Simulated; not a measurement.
**The 1T-ZrSe2 bilayer (AA) under a gate**

Aim: charge, voltage and capacitance of the 1T-ZrSe2 bilayer (AA) in a field-effect set-up.

Calculated with an electronic-structure code; plane-wave DFT, PBE-D3(BJ), built-in PAW.

Most raw output is cut from this account.

**1. Set-up**

The cell holds 6 atoms: 4 Se and 2 Zr. Its edges and angles: a = 3.800 Å, b = 3.800 Å, c = 51.027 Å, α = 90.0°, β = 90.0°, γ = 120.0°. Regions: layer 1: 1T-ZrSe2, 3 atoms (2 Se and 1 Zr); layer 2: 1T-ZrSe2, 3 atoms (2 Se and 1 Zr). Vacuum lies along c.

As a file:

```cif
data_structure
_symmetry_space_group_name_H-M 'P 1'
_symmetry_Int_Tables_number 1
_cell_length_a 3.8000
_cell_length_b 3.8000
_cell_length_c 51.0267
_cell_angle_alpha 90.000
_cell_angle_beta 90.000
_cell_angle_gamma 120.000
_cell_volume 638.11
loop_
_atom_site_label
_atom_site_type_symbol
_atom_site_fract_x
_atom_site_fract_y
_atom_site_fract_z
_atom_site_occupancy
Se1 Se 0.66667 0.33333 0.40175 1
Zr2 Zr 0.00000 0.00000 0.43569 1
Se3 Se 0.33333 0.66667 0.46962 1
Se4 Se 0.66667 0.33333 0.53038 1
Zr5 Zr 0.00000 0.00000 0.56431 1
Se6 Se 0.33333 0.66667 0.59825 1
```

**2. Relaxing the slab**

The starting cell is a guess, so the in-plane lattice and the atoms are relaxed first, with the slab cut off from its images along the normal.

input.yaml reads:

```yaml
crystal:
  lattice:
    - [3.8, 0.0, 0.0]
    - [-1.9, 3.2908965344, 0.0]
    - [0.0, 0.0, 51.026692331]
  atoms:
    - { symbol: Se, position: [0.6666666667, 0.3333333333, 0.4017505165] }
    - { symbol: Zr, position: [0.0, 0.0, 0.4356871289] }
    - { symbol: Se, position: [0.3333333333, 0.6666666667, 0.4696237414] }
    - { symbol: Se, position: [0.6666666667, 0.3333333333, 0.5303762586] }
    - { symbol: Zr, position: [0.0, 0.0, 0.5643128711] }
    - { symbol: Se, position: [0.3333333333, 0.6666666667, 0.5982494835] }
  periodic: [true, true, false]
kpoints:
  mp_grid: { grid: [12, 12, 1] }
hamiltonian:
  xc: pbe
  dispersion: d3bj
scf:
  occupations: { method: fermi_dirac, width: 0.05 }
  convergence: { dr2_threshold: 1.0e-09 }
relax:
  f_tol: 0.004
  max_steps: 90
  cell: {}
output:
  write_potential: true
  write_density: true
  volumetric_format: npy
```

Launch:

```console
$ dft run input.yaml --threads 4 --pin off --max-ram 16384MiB --backend cpu --events-out ev --progress --plain --runs-dir out
```

Wall time 84 s (4 threads of Arm Neoverse V1, shared host); peak memory 1.5 GiB.

Step by step:

```tsv
step	energy less that of the first step (eV)	largest force component (eV/Å)	volume (Å³)
1	0.0000	1.4188	638.11
2	-0.4230	0.5194	627.21
3	-0.5051	0.0607	622.19
4	-0.5046	0.1435	618.42
5	-0.5165	0.0242	619.94
6	-0.5176	0.0025	619.77
7	-0.5176	0.0005	619.74
8*	-0.5172	0.0004	619.74
```

Relaxation steps marked * repeat the geometry before them on a plane-wave basis chosen anew for their cell, so energy and pressure can jump there. Relaxation step 4 was tried and not accepted.

The run keeps the 12 symmetry operations that it works with, so distortions that break them were not tested.

```tsv
cell as run	before	after	change
a (Å)	3.800	3.745	-1.4 %
b (Å)	3.800	3.745	-1.4 %
```

The atoms that moved most (Å, along periodic axes as changes of fractional coordinates times the final cell, across vacuum about the mean position):

```tsv
atom	dx	dy	dz	length
Se6	0.000	0.000	-0.389	0.389
Se1	0.000	0.000	0.389	0.389
Zr5	0.000	0.000	-0.256	0.256
Zr2	0.000	0.000	0.256	0.256
Se3	0.000	0.000	0.119	0.119
Se4	0.000	0.000	-0.119	0.119
```

The relaxed structure:

```cif
data_structure
_symmetry_space_group_name_H-M 'P 1'
_symmetry_Int_Tables_number 1
_cell_length_a 3.7449
_cell_length_b 3.7449
_cell_length_c 51.0267
_cell_angle_alpha 90.000
_cell_angle_beta 90.000
_cell_angle_gamma 120.000
_cell_volume 619.74
loop_
_atom_site_label
_atom_site_type_symbol
_atom_site_fract_x
_atom_site_fract_y
_atom_site_fract_z
_atom_site_occupancy
Se1 Se 0.66667 0.33333 0.40937 1
Zr2 Zr 0.00000 0.00000 0.44070 1
Se3 Se 0.33333 0.66667 0.47195 1
Se4 Se 0.66667 0.33333 0.52805 1
Zr5 Zr 0.00000 0.00000 0.55930 1
Se6 Se 0.33333 0.66667 0.59063 1
```

Numbers from this step:

| Quantity | Value |
| --- | --- |
| energy at zero smearing | -30254.0731 eV |

The lattice constant a goes from 3.800 to 3.745 Å.

**3. Gated layer, added electrons 0, start network**

The slab is cut off from its images along the normal. A charged sheet stands for each gate, the layer takes the opposite charge, and a barrier ahead of the sheet keeps electrons from leaking to it. The uncharged case sets the zero; a dense mesh is needed because few carriers fill a small part of the zone.

The cell differs from the one that the last finished run ended in (c 51.027 → 49.249 Å).

input.yaml reads:

```yaml
crystal:
  lattice:
    - [3.7449178351, 0.0, 0.0]
    - [-1.8724589175, 3.2431939803, 0.0]
    - [0.0, 0.0, 49.2492018642]
  atoms:
    - { symbol: Se, position: [0.6666666667, 0.3333333333, 0.4060979517] }
    - { symbol: Zr, position: [0.0, 0.0, 0.4385575686] }
    - { symbol: Se, position: [0.3333333333, 0.6666666667, 0.4709377338] }
    - { symbol: Se, position: [0.6666666667, 0.3333333333, 0.5290622662] }
    - { symbol: Zr, position: [0.0, 0.0, 0.5614424314] }
    - { symbol: Se, position: [0.3333333333, 0.6666666667, 0.5939020483] }
  periodic: [true, true, false]
  symmetry: { detect: true }
kpoints:
  mp_grid: { grid: [42, 42, 1] }
  band_path:
    path: [[0, 0, 0], [0.5, 0, 0], [0.33333333, 0.33333333, 0], [0, 0, 0]]
    npoints: 16
hamiltonian:
  xc: pbe
  dispersion: d3bj
scf:
  occupations: { method: fermi_dirac, width: 0.02585 }
  convergence: { dr2_threshold: 1.0e-10 }
output:
  forces: true
  eigenvalues: true
  dos: { projected: true, e_range: [-3, 3], de: 0.01 }
  write_potential: true
  write_density: true
  volumetric_format: npy
  elf: true
external_charges:
  - { charge: 0, barrier: 10, axis: 3, height: 32.749, sigma: 0.25 }
```

Elapsed: 4.4 min, on 4 threads; peak memory 3.4 GiB.

This step gave:

* gap along the path: 0.2668 eV
* smallest direct gap along the path: 1.059 eV
* gap, the smaller of path and mesh: 0.2668 eV
* potential beyond the upper barrier and gate, less the barrier, from the Fermi level: 5.348 eV

Running mean over a fixed 2.6 Å (it still follows the layers) of the planar mean; beyond a gate it holds the 10 eV model barrier. Electron's electrostatic potential energy less the Fermi level against z:

```tsv
z (Å)	electron's electrostatic potential energy less the Fermi level (eV)
4	5.37
6	5.37
8	5.37
10	5.37
12	5.37
14	5.37
16	5.37
18	4.69
20	-2.57
22	-7.59
24	0.481
26	-2.37
28	-7.61
30	0.911
32	7.41
34	14.9
36	15.3
38	15.3
40	15.3
42	15.3
44	15.3
```

The density of states has structure finer than the step of the table below, so its rows give means over 0.2 eV, whole bins alone (the curve runs from -3 to 2.15 eV). Peaks (eV: height): -2.82: 11.9, -2.76: 18.2, -2.59: 27.5, -2.34: 7.97, -1.40: 9.22, -1.18: 8.43, 1.11: 7.42.

The density of states by energy, zero at the Fermi level of the run, which the smearing sets inside the gap; means over each step:

```tsv
energy (eV)	density of states (states/eV a cell)
-2.8	9.42
-2.6	17.9
-2.4	6.65
-2.2	3.80
-2.0	5.33
-1.8	5.20
-1.6	5.20
-1.4	6.97
-1.2	6.31
-1.0	2.60
-0.8	2.16
-0.6	2.16
-0.4	0.602
-0.2	0.270
0.0	0
0.2	0.794
0.4	2.18
0.6	2.59
0.8	3.13
1.0	5.10
1.2	3.96
1.4	2.89
1.6	3.72
1.8	3.73
2.0	4.37
```

Projected DOS per atom over height of the atomic layer and energy from the Fermi level. Layers: Se Zr Se Se Zr Se from below.

Values in states/eV, 22 rows by 6 columns, each cell a mean:
```
0.28 1.63 0.28 0.28 1.63 0.28
0.25 1.34 0.24 0.24 1.34 0.25
0.23 1.30 0.21 0.21 1.30 0.23
0.17 1.13 0.16 0.16 1.13 0.17
0.22 2.07 0.22 0.22 2.07 0.22
0.18 1.33 0.18 0.18 1.34 0.18
0.15 0.99 0.15 0.15 0.99 0.15
0.12 0.80 0.12 0.12 0.80 0.12
0.03 0.20 0.02 0.02 0.20 0.03
0.02 0.00 0.02 0.02 0.00 0.02
0.11 0.02 0.10 0.10 0.02 0.11
0.42 0.09 0.36 0.36 0.09 0.42
0.46 0.12 0.45 0.45 0.12 0.46
0.64 0.20 0.64 0.64 0.20 0.64
1.36 0.36 1.36 1.36 0.36 1.36
1.48 0.39 1.37 1.37 0.39 1.48
1.06 0.36 1.03 1.03 0.36 1.06
1.32 0.39 1.05 1.05 0.39 1.32
0.77 0.45 0.71 0.71 0.45 0.77
1.36 1.09 1.35 1.35 1.09 1.35
2.67 2.80 2.94 2.94 2.80 2.68
1.01 0.90 1.07 1.07 0.90 1.01
```
Columns: height of the atomic layer (Å) from 20 to 29.2 (not evenly spaced); rows upwards: energy from the Fermi level (eV) from -2.98 to 2.12.

The electronic bands at the labelled points (eV, zero at the Fermi level of the run, which the smearing sets inside the gap):

```tsv
point	band 41	band 42	band 43	band 44	band 45	band 46	band 47	band 48
Γ	-0.24	-0.24	-0.12	-0.12	0.94	0.94	0.96	0.96
halfway	-1.28	-1.23	-1.06	-0.83	0.60	0.66	2.05	2.11
M	-2.09	-1.40	-1.35	-1.12	0.15	0.27	2.53	2.53
halfway	-2.45	-2.16	-1.91	-1.65	0.94	1.14	2.44	2.47
K	-2.45	-2.27	-2.27	-2.04	1.76	1.79	2.11	2.11
halfway	-1.94	-1.94	-1.16	-0.99	1.14	1.26	1.54	1.73
Γ	-0.24	-0.24	-0.12	-0.12	0.94	0.94	0.96	0.96
```

Electrostatic potential energy in the ca plane at fractional y = 0.000, with atoms of Zr within 0.2 Å of it. With pseudopotentials it is smooth inside the atoms' cores, unlike the true potential.

Values in eV, 6 rows by 16 columns, each cell a mean:
```
  0   0   0   0   0   0  -1  -7 -49 -46  -6  -1  -1  -6 -46 -49
  0   0   0   0   0   0  -1  -5 -15 -14  -5  -1  -1  -5 -14 -15
  0   0   0   0   0   0  -3  -7  -5  -5  -7  -3  -3  -7  -5  -5
  0   0   0   0   0   0  -2  -6  -6  -6  -6  -2  -2  -6  -6  -6
  0   0   0   0   0   0  -1  -5 -25 -23  -5  -1  -1  -5 -23 -25
  0   0   0   0   0   0  -1  -7 -55 -52  -6  -1  -1  -6 -52 -55
```
Columns run along c (16.0 Å, from fractional 0.26 to 0.58 of the cell; values clipped at the 3rd and 97th percentile), rows up along a (3.7 Å). Atoms in or near the plane, at fractional coordinates: Zr at (0.44, 0.00), Zr at (0.56, 0.00).

Valence density in the ca plane at fractional y = 0.000, with atoms of Zr within 0.2 Å of it. It is the smooth field of the valence electrons, not physical close to the nuclei.

Values in e/Å³, 6 rows by 16 columns, each cell a mean:
```
0.0 0.0 0.0 0.0 0.0 0.0 0.0 0.1 2.4 2.2 0.1 0.0 0.0 0.1 2.2 2.4
0.0 0.0 0.0 0.0 0.0 0.0 0.1 0.2 0.5 0.4 0.2 0.1 0.1 0.2 0.4 0.5
0.0 0.0 0.0 0.0 0.0 0.0 0.1 0.4 0.2 0.2 0.4 0.1 0.1 0.4 0.2 0.2
0.0 0.0 0.0 0.0 0.0 0.0 0.1 0.3 0.2 0.2 0.3 0.1 0.1 0.3 0.2 0.2
0.0 0.0 0.0 0.0 0.0 0.0 0.1 0.2 0.9 0.8 0.2 0.1 0.1 0.2 0.8 0.9
0.0 0.0 0.0 0.0 0.0 0.0 0.0 0.1 2.8 2.5 0.1 0.0 0.0 0.1 2.5 2.8
```
Columns run along c (16.0 Å, from fractional 0.26 to 0.58 of the cell), rows up along a (3.7 Å). Atoms in or near the plane, at fractional coordinates: Zr at (0.44, 0.00), Zr at (0.56, 0.00).

ELF in the ca plane at fractional y = 0.000, with atoms of Zr within 0.2 Å of it. It is the smooth field of the valence electrons, not physical close to the nuclei.

Ten even steps from '0' (0.00) to '9' (0.78), each cell a mean:
```
00000000000000000001117968920100000010298697
00000000000000000123324899523321001233259984
00000000000000002467753233247763003677423323
00000000000000024789986312589985115899852136
00000000000000135899998424799986116899974248
00000000000000125799997423689985115899863247
00000000000000013578874211368874114788631124
00000000000000001245532576325542002455236752
00000000000000000012116999821210000121289996
00000000000000000000018826930000000000396288
```
Columns run along c (16.0 Å, from fractional 0.26 to 0.58 of the cell), rows up along a (3.7 Å). Atoms in or near the plane, at fractional coordinates: Zr at (0.44, 0.00), Zr at (0.56, 0.00).

The gap, the smaller of path and mesh, is 0.267 eV.

**4. Gated layer, added electrons 1×10¹³ per cm², start atoms**

input.yaml, the sections that differ from step 3:

```yaml
total_charge: -0.012145
kpoints:
  mp_grid: { grid: [42, 42, 1] }
output:
  forces: true
  eigenvalues: true
  write_potential: true
  write_density: true
  volumetric_format: npy
external_charges:
  - { charge: 0, barrier: 10, axis: 3, height: 32.749, sigma: 0.25 }
  - { charge: 0.012145, axis: 3, height: 34.249, sigma: 0.5 }
# crystal, hamiltonian, scf: as in step 3
```

Wall time 4.3 min (4 threads); peak memory 3.4 GiB.

Numbers from this step:

```
energy at zero smearing                                                             : -30254.1311 eV
potential beyond the upper barrier and gate, less the barrier, from the Fermi level : 4.474 eV
```

Against the uncharged case this takes +0.87 V.

**5. Gated layer, added electrons 3×10¹³ per cm², start atoms**

input.yaml: that of step 4 with these lines changed.

```diff
@@ -14,3 +14,3 @@
   symmetry: { detect: true }
-total_charge: -0.012145
+total_charge: -0.036436
 kpoints:
@@ -31,2 +31,2 @@
   - { charge: 0, barrier: 10, axis: 3, height: 32.749, sigma: 0.25 }
-  - { charge: 0.012145, axis: 3, height: 34.249, sigma: 0.5 }
+  - { charge: 0.036436, axis: 3, height: 34.249, sigma: 0.5 }
```

The job ended after 4.1 min (4 threads; peak memory 3.4 GiB; 16 min of CPU time).

Against the uncharged case this takes +2.35 V.

**6. Gated layer, added electrons 6×10¹³ per cm², start atoms**

input.yaml: that of step 5 with these lines changed.

```diff
@@ -14,3 +14,3 @@
   symmetry: { detect: true }
-total_charge: -0.036436
+total_charge: -0.072873
 kpoints:
@@ -31,2 +31,2 @@
   - { charge: 0, barrier: 10, axis: 3, height: 32.749, sigma: 0.25 }
-  - { charge: 0.036436, axis: 3, height: 34.249, sigma: 0.5 }
+  - { charge: 0.072873, axis: 3, height: 34.249, sigma: 0.5 }
```

It took 4.1 min on 4 threads; peak memory 3.4 GiB.

Against the uncharged case this takes +4.50 V.

**7. Gated layer, added electrons 10×10¹³ per cm², start atoms**

input.yaml: that of step 6 with these lines changed.

```diff
@@ -14,3 +14,3 @@
   symmetry: { detect: true }
-total_charge: -0.072873
+total_charge: -0.121455
 kpoints:
@@ -31,2 +31,2 @@
   - { charge: 0, barrier: 10, axis: 3, height: 32.749, sigma: 0.25 }
-  - { charge: 0.072873, axis: 3, height: 34.249, sigma: 0.5 }
+  - { charge: 0.121455, axis: 3, height: 34.249, sigma: 0.5 }
```

The job ended after 4.5 min (4 threads; peak memory 3.4 GiB).

Against the uncharged case this takes +7.29 V.

**8. Gated layer, added electrons -1×10¹³ per cm², start atoms**

input.yaml: that of step 7 with these lines changed.

```diff
@@ -14,3 +14,3 @@
   symmetry: { detect: true }
-total_charge: -0.121455
+total_charge: 0.012145
 kpoints:
@@ -31,2 +31,2 @@
   - { charge: 0, barrier: 10, axis: 3, height: 32.749, sigma: 0.25 }
-  - { charge: 0.121455, axis: 3, height: 34.249, sigma: 0.5 }
+  - { charge: -0.012145, axis: 3, height: 34.249, sigma: 0.5 }
```

The job ended after 4.6 min (4 threads; peak memory 3.4 GiB; 18 min of CPU time).

Against the uncharged case this takes -0.90 V.

**9. Gated layer, added electrons -3×10¹³ per cm², start atoms**

input.yaml: that of step 8 with these lines changed.

```diff
@@ -14,3 +14,3 @@
   symmetry: { detect: true }
-total_charge: 0.012145
+total_charge: 0.036436
 kpoints:
@@ -31,2 +31,2 @@
   - { charge: 0, barrier: 10, axis: 3, height: 32.749, sigma: 0.25 }
-  - { charge: -0.012145, axis: 3, height: 34.249, sigma: 0.5 }
+  - { charge: -0.036436, axis: 3, height: 34.249, sigma: 0.5 }
```

Wall time 4.5 min (4 threads); peak memory 3.4 GiB; 18 min of CPU time.

Against the uncharged case this takes -2.46 V.

(Part 1 of 2 ends here.)

[Logs are printed without paths, hosts, clocks, repeated set-up lines and the standing remarks that a program may print on its own settings, such as how far it seeks lower states.]

[Hosts, paths, dates, database ids (printed as entryN), source tags and the programs' standing remarks are cut or masked in the printed files.]

[Maps of the electrostatic potential energy from the program leave out the sawtooth potential of an applied field or a dipole correction, so their vacuum need not be flat; planar profiles and work functions include it.]
